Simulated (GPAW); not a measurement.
# As K ELNES/XANES of zinc-blende (GaAs)₁₋ₓ(AlAs)ₓ at x = 0.25 from DFT, part 2 of 3

Aim: the As K edge in zinc-blende (GaAs)₁₋ₓ(AlAs)ₓ at x = 0.25, one member of a composition series.

GPAW 26.7.0; X-ray absorption from dipole matrix elements to empty bands, plane-wave PAW PBE.

So far. Step 3 (Ground state of the crystal): The mesh shows a gap of 0.81 eV. The excited electron is kept all the same, so that all members of the series, with or without a gap, are treated alike.

### Step 5. Spectrum with XCH, As atom 6

The holes are 8.0 Å apart. In GPAW the data set carries the hole's charge, so charge=0 means a charged cell and charge=-1 a neutral one. The excited electron is kept in the cell, where it fills the lowest empty states and screens the hole. After the field has converged, empty bands are computed with the density fixed and the dipole matrix elements are summed.

The absorber has 1 Al at 2.44 Å and 3 Ga at 2.45 Å (tetrahedral).

The input, xas.py:

```python
import numpy as np
from ase import Atoms
from ase.parallel import parprint, paropen
from gpaw import GPAW, PW, FermiDirac, Mixer, MixerDif, setup_paths
from gpaw.test import gen
setup_paths.insert(0, '.')
gen('As', name='fch1s', xcname='PBE', corehole=(1, 0, 1), write_xml=True)
from gpaw.mpi import world
world.barrier()

atoms = Atoms('AlAsAlAsGaAsGaAsGaAsGaAsGaAsGaAs',
    cell=[[0, 5.655, 5.655],
     [5.655, 0, 5.655],
     [5.655, 5.655, 0]],
    scaled_positions=[[0.9972783, 0.0001708, 0.9984783],
     [0.1222425, 0.1234614, 0.1237104],
     [0.0015976, 0.0002401, 0.4970674],
     [0.1238599, 0.1231511, 0.6251183],
     [0.0004449, 0.4993184, 0.0014746],
     [0.1260508, 0.6264924, 0.1241877],
     [0.0020584, 0.4989583, 0.4998596],
     [0.1240839, 0.626728, 0.6255558],
     [0.4978313, 0.0008121, 0.9990461],
     [0.6240597, 0.1229917, 0.1267601],
     [0.4998608, 0.9977244, 0.5023197],
     [0.6276593, 0.1241808, 0.6236677],
     [0.5017442, 0.4982757, 0.0003351],
     [0.6252791, 0.6251582, 0.1249334],
     [0.4992386, 0.4996082, 0.5001733],
     [0.6265816, 0.6226001, 0.6253032]],
    pbc=True)
atoms.calc = calc = GPAW(legacy_gpaw=True, mode=PW(400, force_complex_dtype=True), xc='PBE', setups={5: 'fch1s'},
    kpts={'size': (3, 3, 3), 'gamma': True}, occupations=FermiDirac(0.04),
    charge=-1, mixer=Mixer(0.1, 5, 50), maxiter=150,
    convergence={'density': 0.0001, 'eigenstates': 1e-6}, txt='scf.txt')
energy = atoms.get_potential_energy() + calc.get_reference_energy()
ef = calc.get_fermi_level()
out = dict(energy=energy, fermi=ef, forces=atoms.get_forces().tolist())
parprint(f'all-electron energy {energy:.4f} eV, Fermi level {ef:.4f} eV')
ev = np.array([[calc.get_eigenvalues(k, s) for k in range(len(calc.get_ibz_k_points()))] for s in range(calc.get_number_of_spins())])
out['homo'], out['lumo'], out['counts'] = ev[ev < ef].max(), ev[ev > ef].min(), sorted(set((ev < ef).sum((0, 2)).tolist()))
out['filled'] = (ev[:, 0] < ef).sum(1).tolist()

from ase.units import Ha
from gpaw.xas import dipole_matrix_elements
nb = int(calc.get_number_of_electrons() / 2) + 185
top, nb = nb, nb + 8 + nb // 12
nscf = calc.fixed_density(kpts={'size': (4, 4, 4), 'gamma': True}, nbands=nb,
    convergence={'bands': top, 'eigenstates': 5e-3}, maxiter=60, txt='nscf.txt')
cell = atoms.cell.array
ops = [cell.T @ U.T @ np.linalg.inv(cell.T) for U in nscf.wfs.kd.symmetry.op_scc]
filled = [32]  # bands filled in the ground state, by spin
E = np.arange(-6, 30, 0.1)
fwhm = np.interp(E, [4, 25], [2.14, 3.5])
Y, X, zero, highest = 0, 0, 1e9, 1e9
for spin in range(nscf.get_number_of_spins()):
    wfs = nscf.wfs
    mine = wfs.bd.get_slice()  # this rank's bands
    A = dipole_matrix_elements(wfs.setups[5])
    eps = np.zeros((wfs.kd.nibzkpts, nb))
    d = np.zeros((3, A.shape[1], wfs.kd.nibzkpts, nb), complex)
    for kpt in wfs.kpt_u:
        if kpt.s == spin and 5 in kpt.P_ani:
            eps[kpt.k, mine] = kpt.eps_n * Ha
            d[:, :, kpt.k, mine] = (kpt.weight * wfs.nspins / 2) ** 0.5 * np.inner(A, kpt.P_ani[5])
    world.sum(eps)
    world.sum(d)
    T = np.einsum('amkn,bmkn->abkn', d, d.conj()).real
    T = sum(np.einsum('ai,ijkn,bj->abkn', R, T, R) for R in ops) / len(ops)
    empty = np.ones_like(eps, bool) & (np.arange(nb) >= filled[spin])
    zero, highest = min(zero, eps[empty].min()), min(highest, eps[:, top - 1].min())
    lines = [(eps, T, empty)] if spin == 0 else lines + [(eps, T, empty)]
for eps, T, empty in lines:
    f = np.einsum('aakn->akn', T).reshape(3, -1)
    x = eps.ravel() - zero
    w = np.interp(x, E, fwhm) / 2.35482
    g = np.exp(-0.5 * ((E[:, None] - x) / w) ** 2) / (w * (2 * np.pi) ** 0.5)
    Y = Y + (f * empty.ravel()) @ g.T
    X = X + (f * ~empty.ravel()) @ g.T
out.update(E=E.round(2).tolist(), xas=Y.tolist(), xes=X.tolist(), zero=zero, valid=highest - zero, nk=len(eps), nb=nb)
for i in range(0, len(E), 10):
    parprint(f'{E[i]:7.2f}', *(f'{v:10.3e}' for v in Y[:, i]))
import json
with paropen('out.json', 'w') as f:
    json.dump(out, f)
```

On the command line:

```
$ OMP_NUM_THREADS=1 mpirun -n 4 gpaw python xas.py
```

Numbers of over 12 decimals in the logs are rounded to 6 here.

Output:

```text
Input parameters:
  charge: -1
  convergence: {density: 0.0001,
                eigenstates: 1e-06}
  kpts: {gamma: True,
         size: (3, 3, 3)}
  maxiter: 150
  mixer: {backend: pulay,
          beta: 0.1,
          method: separate,
          nmaxold: 5,
          weight: 50}
  mode: {ecut: 400.0,
         force_complex_dtype: True,
         name: pw}
  occupations: {fixmagmom: False,
                name: fermi-dirac,
                width: 0.04}
  setups: {5: fch1s}
  xc: PBE

Initialize ...

[... PAW data sets ...]

Reference energy: -810627.060222  # eV

Spin-paired calculation

[... convergence settings ...]
Symmetries present (total): 1
  [... symmetry matrices ...]

27 k-points: 3 x 3 x 3 Monkhorst-Pack grid
14 k-points in the irreducible part of the Brillouin zone
       k-points in crystal coordinates                weights
   0:     0.00000000    0.00000000    0.00000000          1/27
   1:     0.00000000    0.00000000    0.33333333          2/27
   2:     0.00000000    0.33333333   -0.33333333          2/27
   3:     0.00000000    0.33333333    0.00000000          2/27
   4:     0.00000000    0.33333333    0.33333333          2/27
   5:     0.33333333   -0.33333333   -0.33333333          2/27
   6:     0.33333333   -0.33333333    0.00000000          2/27
   7:     0.33333333   -0.33333333    0.33333333          2/27
   8:     0.33333333    0.00000000   -0.33333333          2/27
   9:     0.33333333    0.00000000    0.00000000          2/27
          ...
  13:     0.33333333    0.33333333    0.33333333          2/27

Wave functions: Plane wave expansion
  Cutoff energy: 400.000 eV
  Number of coefficients (min, max): 6534, 6615
  Pulay-stress correction: 0.000000 eV/Ang^3 (de/decut=0.000000)
  Using FFTW library
  Wavefunction extrapolation:
    Improved wavefunction reuse through dual PAW basis

Occupation numbers: Fermi-Dirac:
  width: 0.0400  # eV

Eigensolver
   Davidson(niter=2)

Densities:
  Coarse grid: 40*40*40 grid
  Fine grid: 80*80*80 grid
  Total Charge: 0.000000

Density mixing:
  Method: separate
  Backend: pulay
  Linear mixing parameter: 0.1
  old densities: 5
  Width of damping distribution: 1.1
  Damping of long wavelength oscillations: 50

[... Hamiltonian set-up ...]
Number of atoms: 16
Number of atomic orbitals: 64
Number of bands in calculation: 43
Number of valence electrons: 65
Bands to converge: occupied

... initialized

Initializing position-dependent things.

Density initialized from atomic densities
Creating initial wave functions:
  43 bands from LCAO basis set

                        Al  Ga
                         As
                As
                     Ga
                  As
            Ga        Ga
          As           As
               As
                   Ga
                As
           Ga
        As
            Al

Atomic positions and initial magnetic moments

Positions:
   0 Al     5.647361   11.286004    5.640575    ( 0.0000,  0.0000,  0.0000)
   1 As     1.397757    1.390864    1.389456    ( 0.0000,  0.0000,  0.0000)
   2 Al     2.812274    2.819951    0.010392    ( 0.0000,  0.0000,  0.0000)
   3 As     4.231463    4.235472    1.396847    ( 0.0000,  0.0000,  0.0000)
   4 Ga     2.831984    0.010855    2.826161    ( 0.0000,  0.0000,  0.0000)
   5 As     4.245096    1.415099    4.255632    ( 0.0000,  0.0000,  0.0000)
   6 Ga     5.648315    2.838346    2.833249    ( 0.0000,  0.0000,  0.0000)
[...]
13 As     4.241768    4.242452    7.071223    ( 0.0000,  0.0000,  0.0000)
  14 Ga     5.653764    5.651674    5.648479    ( 0.0000,  0.0000,  0.0000)
  15 As     7.056893    7.079409    7.064123    ( 0.0000,  0.0000,  0.0000)

Unit cell:
           periodic     x           y           z      points  spacing
  1. axis:    yes    0.000000    5.655000    5.655000    40     0.1632
  2. axis:    yes    5.655000    0.000000    5.655000    40     0.1632
  3. axis:    yes    5.655000    5.655000    0.000000    40     0.1632

  Lengths:   7.997378   7.997378   7.997378
  Angles:   60.000000  60.000000  60.000000

Effective grid spacing dv^(1/3) = 0.1781

iter:   1   -80.073743
iter:   2   -78.747850   -2.09  -0.84
iter:   3   -77.236421   -1.43  -0.90
iter:   4   -77.315860   -2.13  -1.17
iter:   5   -77.183717   -2.55  -1.26
iter:   6   -77.207005   -2.50  -1.81
iter:   7   -77.150933   -3.03  -2.01
iter:   8   -77.151693   -4.49  -2.64
iter:   9   -77.150297c  -4.62  -2.64
iter:  10   -77.150261c  -5.57  -3.00
iter:  11   -77.150242c  -5.68  -3.10
iter:  12   -77.150199c  -6.04c -3.31
iter:  13   -77.150197c  -7.19c -3.46
iter:  14   -77.150203c  -6.76c -3.53
iter:  15   -77.150205c  -7.34c -3.70
iter:  16   -77.150207c  -7.14c -3.78
iter:  17   -77.150205c  -8.17c -3.91
iter:  18   -77.150204c  -8.22c -3.99
iter:  19   -77.150204c  -8.53c -4.22c

Converged after 19 iterations.

Dipole moment: (-27.423784, -28.162786, -27.838588) |e|*Ang

Energy contributions relative to reference atoms: (reference = -810627.060222)

Kinetic:       +226.011112
Potential:     -203.846082
External:        +0.000000
XC:             -99.347923
Entropy (-ST):   -0.011881
Local:           +0.038629
SIC:             +0.000000
--------------------------
Free energy:    -77.156145
Extrapolated:   -77.150204

Showing only first 2 kpts
 Kpt  Band  Eigenvalues  Occupancy
  0    30      4.71365    2.00000
  0    31      4.72827    2.00000
  0    32      5.09564    2.00000
  0    33      5.78365    1.99991

  1    30      4.38230    2.00000
  1    31      4.40216    2.00000
  1    32      5.90855    1.99794
[...]
Fermi level: 6.18361

No gap
No difference between direct/indirect transitions

Forces in eV/Ang:
  0 Al    0.33480   -0.32897    0.30325
  1 As   -0.00899    0.14401   -0.03338
  2 Al    0.04301   -0.04157   -0.11677
  3 As   -0.11089    0.04835   -0.03504
  4 Ga   -0.48117   -0.61044   -0.49436
  5 As    0.20880   -0.22048    0.18224
  6 Ga    0.60020    0.46498   -0.50550
[...]
13 As    0.12951   -0.00549    0.02162
 14 Ga   -0.03129    0.03880    0.00205
 15 As   -0.00450   -0.12825    0.02856
Scalar-relativistic atomic PBE calculation for As (Arsenic, Z=33)
Core hole in 1s state (1s occupation: 1.0)
600 radial gridpoints.
|------------------------------------------------|
|------------------------------------------------|
[... the atom generator's iteration count ...]

Energy contributions:
-------------------------
Kinetic:    +1851.248669
XC:           -73.531634
Potential:  -3600.166259
-------------------------
Total:      -1822.449223

state      eigenvalue         ekin         rmax
-----------------------------------------------
1s^1.0 :  -445.263957   560.000236        0.030
2s^2.0 :   -58.288052   111.893877        0.167
2p^6.0 :   -52.217924   110.227557        0.132
3s^2.0 :    -8.061247    26.339154        0.508
3p^6.0 :    -5.996830    24.149555        0.501
3d^10.0:    -2.360744    19.310469        0.452
4s^2.0 :    -0.971867     3.776914        1.511
4p^3.0 :    -0.567835     2.620394        1.753
-----------------------------------------------
(units: Bohr and Hartree)

Generating PAW setup
Kinetic energy of the core from tauc = 1855.494658136941
Cutoffs:
rc(s)=2.000
rc(p)=2.000
rc(d)=2.000
rc(vbar)=1.800
rc(comp)=2.000
rc(nct)=2.000

Kinetic energy of the core states: 1835.833659
Charge: 1.0
Core electrons: 27.0
Valence electrons: 5.0
Pseudo-core charge: 0.751850
Shape function alpha=2.500
Pseudo-electron charge 6.366203
state    eigenvalue         norm
--------------------------------
4s(2) :    -0.971867     1.258173
*s    :     0.028133
4p(3) :    -0.567835     1.032669
*p    :     0.432165
*d    :     0.000000
--------------------------------

Diagonalizing with gridspacing h=0.050

state   all-electron     PAW
-------------------------------
4s:      -0.971867    -0.972276
4p:      -0.567835    -0.568225
*d:                   -0.128592
*f:                   -0.019690
-------------------------------
all-electron energy -810704.2104 eV, Fermi level 6.1836 eV
[...]
27.00  1.035e-07  1.030e-07  1.035e-07
  28.00  8.058e-08  8.005e-08  8.059e-08
  29.00  6.172e-08  6.139e-08  6.175e-08
```

Wall time 4.9 min (4 MPI ranks of Arm Neoverse V2, shared host); peak memory 0.71 GiB; 20 min of CPU time.

The As K spectrum, As atom 6, excited-electron core hole (neutral cell) (energy from the bottom of the conduction band, which holds the excited electron; intensity scaled to a mean of 1 over the first 20 eV):

```csv
E (eV),intensity
-2.0,0.00
-1.5,0.01
-1.0,0.02
-0.5,0.08
0.0,0.21
0.5,0.43
1.0,0.70
1.5,0.95
2.0,1.09
2.5,1.13
3.0,1.18
3.5,1.29
4.0,1.43
4.5,1.48
5.0,1.42
5.5,1.31
6.0,1.26
6.5,1.28
7.0,1.31
7.5,1.31
8.0,1.26
8.5,1.19
9.0,1.12
9.5,1.05
10.0,0.96
10.5,0.88
11.0,0.83
11.5,0.81
12.0,0.82
12.5,0.85
13.0,0.87
13.5,0.88
14.0,0.86
14.5,0.82
15.0,0.78
15.5,0.75
16.0,0.76
16.5,0.79
17.0,0.84
17.5,0.89
18.0,0.93
18.5,0.93
19.0,0.91
19.5,0.90
20.0,0.89
20.5,0.90
21.0,0.91
21.5,0.91
22.0,0.90
22.5,0.88
23.0,0.88
23.5,0.89
24.0,0.94
24.5,1.00
25.0,1.05
25.5,1.09
26.0,1.08
26.5,1.02
27.0,0.94
27.5,0.83
```

Main maxima below 27 eV (height): 4.4 eV (1.48), 7.2 eV (1.32), 13.4 eV (0.88), 18.4 eV (0.93) and 25.6 eV (1.09). A K edge sees empty p states on the absorber.

The energy difference (zero at 11902 eV) isn't read as a photon energy: for so heavy an absorber the terms left out (the hole's spin, the functional's error) amount to tens of eV or more.

### Step 6. Reference energy of the cell

The absorbing element, whose data set is made anew, changes for the next run, so it gets a reference energy of its own.

The input, scf.py:

```python
import numpy as np
from ase import Atoms
from ase.parallel import parprint, paropen
from gpaw import GPAW, PW, FermiDirac, Mixer, MixerDif, setup_paths
from gpaw.test import gen
setup_paths.insert(0, '.')
gen('Ga', name='nch1s', xcname='PBE', corehole=(1, 0, 0), write_xml=True)
from gpaw.mpi import world
world.barrier()

atoms = Atoms('AlAsAlAsGaAsGaAsGaAsGaAsGaAsGaAs',
    cell=[[0, 5.655, 5.655],
     [5.655, 0, 5.655],
     [5.655, 5.655, 0]],
    scaled_positions=[[0.9972783, 0.0001708, 0.9984783],
     [0.1222425, 0.1234614, 0.1237104],
     [0.0015976, 0.0002401, 0.4970674],
     [0.1238599, 0.1231511, 0.6251183],
     [0.0004449, 0.4993184, 0.0014746],
     [0.1260508, 0.6264924, 0.1241877],
     [0.0020584, 0.4989583, 0.4998596],
     [0.1240839, 0.626728, 0.6255558],
     [0.4978313, 0.0008121, 0.9990461],
     [0.6240597, 0.1229917, 0.1267601],
     [0.4998608, 0.9977244, 0.5023197],
     [0.6276593, 0.1241808, 0.6236677],
     [0.5017442, 0.4982757, 0.0003351],
     [0.6252791, 0.6251582, 0.1249334],
     [0.4992386, 0.4996082, 0.5001733],
     [0.6265816, 0.6226001, 0.6253032]],
    pbc=True)
atoms.calc = calc = GPAW(legacy_gpaw=True, mode=PW(400, force_complex_dtype=True), xc='PBE', setups={4: 'nch1s'},
    kpts={'size': (3, 3, 3), 'gamma': True}, occupations=FermiDirac(0.02),
    charge=0, mixer=Mixer(0.1, 5, 50), maxiter=150,
    convergence={'density': 0.0001, 'eigenstates': 1e-6}, txt='scf.txt')
energy = atoms.get_potential_energy() + calc.get_reference_energy()
ef = calc.get_fermi_level()
out = dict(energy=energy, fermi=ef, forces=atoms.get_forces().tolist())
parprint(f'all-electron energy {energy:.4f} eV, Fermi level {ef:.4f} eV')
ev = np.array([[calc.get_eigenvalues(k, s) for k in range(len(calc.get_ibz_k_points()))] for s in range(calc.get_number_of_spins())])
out['homo'], out['lumo'], out['counts'] = ev[ev < ef].max(), ev[ev > ef].min(), sorted(set((ev < ef).sum((0, 2)).tolist()))
out['filled'] = (ev[:, 0] < ef).sum(1).tolist()
import json
with paropen('out.json', 'w') as f:
    json.dump(out, f)
```

On the command line:

```
$ OMP_NUM_THREADS=1 mpirun -n 4 gpaw python scf.py
```

Output:

```text
Input parameters:
  convergence: {density: 0.0001,
                eigenstates: 1e-06}
  kpts: {gamma: True,
         size: (3, 3, 3)}
  maxiter: 150
  mixer: {backend: pulay,
          beta: 0.1,
          method: separate,
          nmaxold: 5,
          weight: 50}
  mode: {ecut: 400.0,
         force_complex_dtype: True,
         name: pw}
  occupations: {fixmagmom: False,
                name: fermi-dirac,
[...]
4s(2) :    -0.328732     1.135119
*s    :     0.671268
4p(1) :    -0.094810     1.011555
*p    :     0.905190
*d    :     0.000000
--------------------------------

Diagonalizing with gridspacing h=0.050

state   all-electron     PAW
-------------------------------
4s:      -0.328732    -0.328886
4p:      -0.094810    -0.094897
*d:                    0.028969
*f:                    0.063419
-------------------------------
all-electron energy -822606.5669 eV, Fermi level 5.1946 eV
[key lines of the parts left out:]
Converged after 16 iterations.
Dipole moment: (-27.029129, -27.326234, -27.425302) |e|*Ang
Free energy:    -67.901700
Fermi level: 5.19458
```

The job ended after 34 s (4 MPI ranks; peak memory 0.32 GiB; 2.3 min of CPU time).

Reference energy: -822606.567 eV with the cores included.

(Part 2 of 3 ends here.)

[Banner, clock and machine lines of the logs are left out without a mark of their own.]

[Logs are printed without paths, hosts, clocks, repeated set-up lines and the standing remarks that a program may print on its own settings, such as how far it seeks lower states.]

[Hosts, paths, dates, database ids (printed as entryN), source tags and the programs' standing remarks are cut or masked in the printed files.]

[Lists of maxima count a maximum above −3 eV only where it reaches 4 % of the highest in the window and stands out from its surroundings by 2 % of it (1.5 % where it reaches 55 %); shoulders and weaker maxima are passed over, and of the rest the first, up to two pre-edge ones and the few strongest are named.]
